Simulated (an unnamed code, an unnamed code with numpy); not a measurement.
# SiGe ([001] superlattice of 4 + 4 atomic layers, cell built by hand): band edges, effective masses and transport, part 3 of 3

Wanted: the gap, valleys, effective masses and constant-relaxation-time transport of SiGe ([001] superlattice of 4 + 4 atomic layers, cell built by hand).

unnamed code; DFT r2SCAN, scalar-relativistic, plane waves, PAW; PAW set soft_1.

So far, gap on the ground-state mesh (eV): step 2 (a first look on a coarse mesh) 0.709; step 3 (relaxing cell and atoms, smearing width 0.02 eV) 0.550; step 4 (relaxing cell and atoms, k-mesh 8×8×4, smearing width 0.02 eV) 0.556; step 9 (k-mesh 8×8×4, smearing width 0.01 eV, other band count) 0.556.

The structure was built from a prototype and need not be the compound's stable phase.

### 10. Transport from the interpolated bands

Boltzmann transport with one relaxation time: doping only moves the chemical potential, and τ drops out of the Seebeck and Hall coefficients.

This step: DFT r2SCAN, scalar-relativistic, plane waves, PAW; PAW set soft_1 (unnamed code with numpy post-processing).

Numbers from this step:

```
hole density-of-states mass at 300 K     : 0.688 m_e, all valleys
electron density-of-states mass at 300 K : 0.482 m_e, all valleys; rough where light
gap used                                 : 0.5562 eV
```

Rigid bands, constant relaxation time; rows that the mesh does not resolve are left out. Transport, by row, the first 40 of 46 rows:

```tsv
T (K)	doping (cm^-3, + holes)	mu - E_VBM (eV)	S x (uV/K)	S y (uV/K)	S z (uV/K)	sigma/tau x (1/(Ω m s))	sigma/tau y (1/(Ω m s))	sigma/tau z (1/(Ω m s))	kappa_e/tau x (W/(m K s))	kappa_e/tau y (W/(m K s))	kappa_e/tau z (W/(m K s))	S² sigma/tau x (W/(m K² s))	S² sigma/tau y (W/(m K² s))	S² sigma/tau z (W/(m K² s))	R_H, B along z (cm³/C)	Lorenz number (1e-8 V²/K²)	conductivity mass (m_e)	minority/majority carriers	mean S with tau ~ 1/DOS (uV/K)
300	-1.00e21	0.9473	-44.3	-35.9	-57.5	7.92e19	9.97e19	4.70e19	5.91e14	7.31e14	3.34e14	1.56e11	1.29e11	1.55e11	-0.00335	2.44	0.374	1.70e-18	-21
300	-3.00e20	0.794	-69.1	-54.6	-102.6	2.72e19	4.13e19	9.76e18	1.89e14	2.93e14	6.81e13	1.30e11	1.23e11	1.03e11	-0.0141	2.34	0.324	2.20e-15	-23.7
300	-1.00e20	0.6915	-99.4	-82.5	-233.3	8.20e18	1.61e19	1.09e18	6.58e13	1.14e14	9.84e12	8.10e10	1.09e11	5.91e10	-0.0525	2.5	0.334	3.50e-13	-39.6
300	-1.00e19	0.5698	-219	-219.1	-231.5	8.88e17	1.80e18	7.35e16	5.72e12	1.09e13	8.79e11	4.26e10	8.66e10	3.94e9	-0.608	2.11	0.306	3.80e-10	-162.1
300	-3.00e18	0.5324	-314.6	-315.2	-319.8	2.72e17	5.50e17	2.31e16	1.68e12	3.23e12	2.43e11	2.69e10	5.46e10	2.36e9	-2.04	2.03	0.3	5.40e-9	-256.4
300	-1.00e18	0.5022	-406.9	-407.5	-410.1	9.11e16	1.84e17	7.81e15	5.57e11	1.07e12	7.90e10	1.51e10	3.06e10	1.31e9	-6.13	2.01	0.299	5.30e-8	-348.3
300	-1.00e17	0.4418	-604.2	-604.9	-606.4	9.14e15	1.85e16	7.86e14	5.55e10	1.07e11	7.89e9	3.34e9	6.76e9	2.89e8	-61.4	2	0.298	5.40e-6	-545.5
300	1.00e17	0.1283	683	655.8	640.6	4.94e15	8.25e15	7.73e15	3.27e10	5.00e10	4.91e10	2.30e9	3.55e9	3.17e9	23.9	2.1	0.404	5.40e-6	600.7
300	1.00e18	0.0681	484.7	457.7	442.9	4.98e16	8.28e16	7.73e16	3.28e11	5.02e11	4.93e11	1.17e10	1.73e10	1.52e10	2.38	2.1	0.403	5.30e-8	402.9
300	3.00e18	0.0384	390.2	363.7	349.9	1.52e17	2.50e17	2.32e17	1.00e12	1.52e12	1.49e12	2.31e10	3.31e10	2.83e10	0.793	2.11	0.401	5.60e-9	309.4
300	1.00e19	0.0026	287.2	262.6	251.8	5.31e17	8.51e17	7.68e17	3.50e12	5.26e12	5.08e12	4.38e10	5.87e10	4.87e10	0.237	2.15	0.393	4.20e-10	209.7
300	1.00e20	-0.1059	115.2	103.5	109.9	6.84e18	9.05e18	7.78e18	4.83e13	6.31e13	5.67e13	9.07e10	9.70e10	9.39e10	0.0251	2.37	0.357	6.30e-13	61.8
300	3.00e20	-0.2051	71.3	66.8	65.9	2.28e19	2.71e19	2.54e19	1.65e14	1.97e14	1.71e14	1.16e11	1.21e11	1.10e11	0.0112	2.36	0.337	4.50e-15	37.3
300	1.00e21	-0.3955	29.5	26.6	21.1	8.17e19	9.10e19	7.00e19	5.61e14	6.27e14	4.73e14	7.13e10	6.46e10	3.10e10	0.00431	2.28	0.348	8.60e-19	12.9
600	-1.00e21	0.9367	-82.9	-69.3	-103.6	8.04e19	9.92e19	4.77e19	1.17e15	1.43e15	6.37e14	5.52e11	4.77e11	5.12e11	-0.00345	2.38	0.372	5.80e-10	-32.9
600	-3.00e20	0.7726	-128.4	-105.8	-183.7	2.60e19	3.86e19	1.05e19	3.73e14	5.34e14	1.47e14	4.29e11	4.32e11	3.53e11	-0.0139	2.34	0.338	4.60e-8	-47.3
600	-1.00e20	0.6627	-185.1	-158.2	-291.8	8.52e18	1.48e19	2.19e18	1.31e14	1.99e14	3.37e13	2.92e11	3.70e11	1.86e11	-0.0485	2.38	0.332	1.20e-6	-91.4
600	-3.00e19	0.5726	-261.1	-238.2	-394	2.55e18	4.74e18	4.78e17	4.01e13	6.15e13	9.62e12	1.74e11	2.69e11	7.42e10	-0.177	2.39	0.326	2.20e-5	-167.4
600	-1.00e19	0.5063	-345	-324.4	-479.1	8.57e17	1.62e18	1.45e17	1.36e13	2.08e13	3.53e12	1.02e11	1.70e11	3.34e10	-0.544	2.41	0.323	2.40e-4	-252.1
600	-3.00e18	0.4407	-441.8	-422.8	-556.5	2.59e17	4.91e17	4.30e16	4.71e12	7.07e12	1.95e12	5.06e10	8.78e10	1.33e10	-1.82	2.88	0.321	0.0028	-349.9
600	-1.00e18	0.384	-510.1	-498.3	-481.9	8.99e16	1.70e17	1.63e16	3.39e12	4.73e12	2.89e12	2.34e10	4.22e10	3.78e9	-5.18	6.65	0.314	0.025	-424.9
600	-1.00e17	0.304	-253	-331.9	362.3	2.67e16	4.66e16	1.25e16	7.17e12	1.01e13	3.50e12	1.71e9	5.14e9	1.64e9	-12.2	40.4	-	0.55	-264.1
600	1.00e17	0.2727	108.1	-8.3	552.7	2.45e16	3.91e16	1.89e16	7.72e12	1.19e13	2.44e12	2.87e8	2710000	5.78e9	-6.09	44.5	-	0.55	31.3
600	1.00e18	0.1928	533.2	497	549.7	6.85e16	9.50e16	8.08e16	3.55e12	5.89e12	1.54e12	1.95e10	2.35e10	2.44e10	2.21	7.5	0.355	0.025	441.7
600	3.00e18	0.1363	481.5	458.9	463.6	1.96e17	2.68e17	2.36e17	3.53e12	5.10e12	3.19e12	4.54e10	5.64e10	5.07e10	0.907	2.82	0.364	0.0029	393.3
600	1.00e19	0.0715	383.7	363.6	362.8	6.56e17	8.89e17	7.85e17	9.03e12	1.20e13	1.01e13	9.66e10	1.18e11	1.03e11	0.28	2.23	0.363	2.50e-4	297.4
600	3.00e19	0.0071	292	273.9	273.8	2.02e18	2.68e18	2.36e18	2.71e13	3.52e13	3.00e13	1.73e11	2.01e11	1.77e11	0.0951	2.18	0.359	2.40e-5	209.4
600	1.00e20	-0.0789	198.1	184.7	184.9	7.18e18	9.03e18	7.98e18	9.56e13	1.20e14	9.82e13	2.82e11	3.08e11	2.73e11	0.0305	2.16	0.349	1.30e-6	126.3
600	3.00e20	-0.1896	126.4	119.3	111.4	2.32e19	2.73e19	2.43e19	2.99e14	3.54e14	2.81e14	3.71e11	3.89e11	3.02e11	0.0122	2.08	0.339	5.20e-8	73.5
600	1.00e21	-0.3882	56.1	53	39.7	7.83e19	8.70e19	6.60e19	1.00e15	1.11e15	8.15e14	2.47e11	2.45e11	1.04e11	0.00428	2.11	0.365	3.40e-10	22.7
900	-1.00e21	0.9178	-119.6	-102.8	-138	8.05e19	9.75e19	4.79e19	1.72e15	2.09e15	8.83e14	1.15e12	1.03e12	9.12e11	-0.00359	2.31	0.374	6.30e-7	-49.7
900	-3.00e20	0.7388	-180.5	-153.9	-233.7	2.53e19	3.58e19	1.15e19	5.51e14	7.39e14	2.25e14	8.24e11	8.47e11	6.28e11	-0.0137	2.32	0.35	2.10e-5	-81.2
900	-1.00e20	0.6153	-250.9	-219.9	-333.7	8.47e18	1.33e19	3.06e18	1.95e14	2.71e14	6.66e13	5.34e11	6.42e11	3.41e11	-0.0453	2.38	0.341	3.10e-4	-140.2
900	-3.00e19	0.5045	-337	-306.5	-426.8	2.56e18	4.21e18	8.16e17	7.05e13	9.64e13	3.16e13	2.91e11	3.96e11	1.49e11	-0.158	2.91	0.336	0.0043	-223.7
900	-1.00e19	0.4164	-392	-370.3	-404.5	9.12e17	1.51e18	2.97e17	5.40e13	6.80e13	4.48e13	1.40e11	2.07e11	4.87e10	-0.437	6.81	-	0.039	-285.9
900	-3.00e18	0.3415	-303	-322.1	-67.9	4.20e17	6.73e17	1.85e17	8.19e13	1.01e14	6.55e13	3.86e10	6.98e10	8.53e8	-0.774	21.6	-	0.26	-239.3
900	-1.00e18	0.3076	-154.7	-206.8	154.2	3.41e17	5.23e17	1.94e17	9.71e13	1.23e14	6.25e13	8.15e9	2.23e10	4.60e9	-0.691	29.7	-	0.62	-133.5
900	-1.00e17	0.2909	-57.1	-122.7	245.2	3.25e17	4.85e17	2.11e17	1.01e14	1.31e14	5.78e13	1.06e9	7.31e9	1.27e10	-0.537	31.5	-	0.95	-59.9
900	1.00e17	0.2872	-34	-102	262.9	3.24e17	4.80e17	2.16e17	1.01e14	1.33e14	5.65e13	3.75e8	5.00e9	1.50e10	-0.494	31.6	-	0.95	-42.1
900	1.00e18	0.2704	69	-5.1	328.3	3.27e17	4.70e17	2.46e17	1.00e14	1.35e14	5.05e13	1.56e9	12400000	2.65e10	-0.28	30.5	-	0.62	39
```

Mean of the diagonal. Seebeck coefficient against p-type doping:

```tsv
p-type doping (cm^-3)	300 K (μV/K)	600 K (μV/K)	900 K (μV/K)
1.0e17	660	218	42.3
1.0e18	462	527	131
3.0e18	368	468	276
1.0e19	267	370	382
3.0e19	-	280	330
1.0e20	110	189	237
3.0e20	68	119	155
1.0e21	25.7	49.6	73
```

Table of density of states by energy, zero at the valence-band maximum; read off at these points:

energy (eV), density of states (states/eV/cell) and a bar:
```
    -1.50       4.10 #####################
    -1.40       3.43 #################
    -1.30       2.93 ###############
    -1.20       2.63 #############
    -1.10       2.69 ##############
    -1.00       1.85 #########
    -0.90       1.48 ########
    -0.80       1.39 #######
    -0.70       1.56 ########
    -0.60       1.63 ########
    -0.50       0.98 #####
    -0.40       0.81 ####
    -0.30       0.62 ###
    -0.20       0.42 ##
    -0.10       0.15 #
     0.00       0.03 
     0.10       0.00 
     0.20       0.00 
     0.30       0.00 
     0.40       0.00 
     0.50       0.00 
     0.60       0.08 
     0.70       0.17 #
     0.80       0.46 ##
     0.90       1.07 #####
     1.00       1.28 ######
     1.10       1.72 #########
     1.20       2.03 ##########
     1.30       2.46 ############
     1.34       2.93 ###############
     1.40       2.55 #############
     1.50       2.48 #############
     1.60       2.74 ##############
     1.70       3.36 #################
     1.80       4.58 #######################
     1.90       5.70 #############################
     1.98       5.92 ##############################
     2.00       5.79 #############################
```

The hot, lightly doped rows show conduction by both carriers. Its onset is set by the gap, which a semilocal level does not get right.

Settings: bands on 12×12×4 points, 965 star functions (5 a point), sums on 72×72×24; no shift of the gap.

The thermal density-of-states mass of electrons, 0.48 mₑ, agrees with 0.50 mₑ from the curvature and the valley count.

### 11. What came out

```json
{
  "gap": "0.556 eV, indirect",
  "valence-band maximum": "Γ",
  "conduction-band minimum": "Z",
  "electron masses (mₑ)": "0.145, 0.275, 3.07",
  "hole masses along [100], from the top branch down (mₑ)": "1.95, 0.0698, 0.245",
  "hole masses along [001], from the top branch down (mₑ)": "0.232, 0.231, 0.0975",
  "Seebeck coefficient at 300 K, n-type 1e19 cm⁻³ (x, y, z)": "-219, -219, -232 µV/K",
  "Seebeck coefficient at 300 K, p-type 1e19 cm⁻³ (x, y, z)": "287, 263, 252 µV/K"
}
```

**Reading.** SiGe ([001] superlattice of 4 + 4 atomic layers, cell built by hand) has an indirect gap of 0.56 eV at this level, from Γ to Z, with conductivity masses of 0.28 mₑ (from the curvature) for electrons and 0.40 mₑ (thermal average) for holes. The conduction valley is strongly anisotropic: its heaviest mass is 21 times its lightest. A second conduction valley lies only 0.166 eV higher and fills at high doping or temperature. At 1e20 cm⁻³ and 300 K the power factor over τ is about equal for electrons and holes. At low doping and high temperature, carriers excited across this gap cut the Seebeck coefficient and raise the Lorenz number. Between 1e17 and 1e18 cm⁻³ the Seebeck coefficient of holes falls by 198 µV/K, the (k/e) ln 10 = 198 µV/K a decade of a non-degenerate gas. Semilocal functionals usually give gaps that are too small, and light masses that are too light along with them. Spin–orbit coupling is left out, which can shift and split bands of the heavier elements. Principal masses come from a fit over all directions and scatter against single directions by up to about 15 % where the bands are not parabolic. The PAW files were made for PBE, whichever functional acts on the valence electrons. The cell was built by hand with ideal stacking and relaxed free-standing, without a substrate.

Measured cost of this study's runs, whether or not they are used above (unnamed code, r2SCAN, SiGe, 8 atoms, cutoff 500 eV), all on 4 threads of Intel Xeon at 2.50GHz (Skylake/Cascade Lake), shared host:

| run | k-mesh | dense mesh | runs | wall time |
| --- | --- | --- | --- | --- |
| SCF | 6×6×2 | – | 1 | 26 s |
| cell relaxation | 6×6×2 | – | 1 | 2.3 min |
| cell relaxation | 8×8×4 | – | 2 | 2.2 to 3.3 min each |
| SCF, dense-mesh levels and bands, from a saved state | 8×8×4 | 12×12×4 | 1 | 94 s |
| SCF and states at listed k-points, from a saved state | 8×8×4 | – | 3 | 45 s to 1.7 min each |

Each time is that of one step. Some steps read the files of earlier runs, which need not all be listed here.

[Launcher and loader lines and one remark on files are left out of these logs.]

[Logs are printed without paths, hosts, clocks, repeated set-up lines and the standing remarks that a program may print on its own settings, such as how far it seeks lower states.]

[Hosts, paths, dates, database ids (printed as entryN), source tags and the programs' standing remarks are cut or masked in the printed files.]
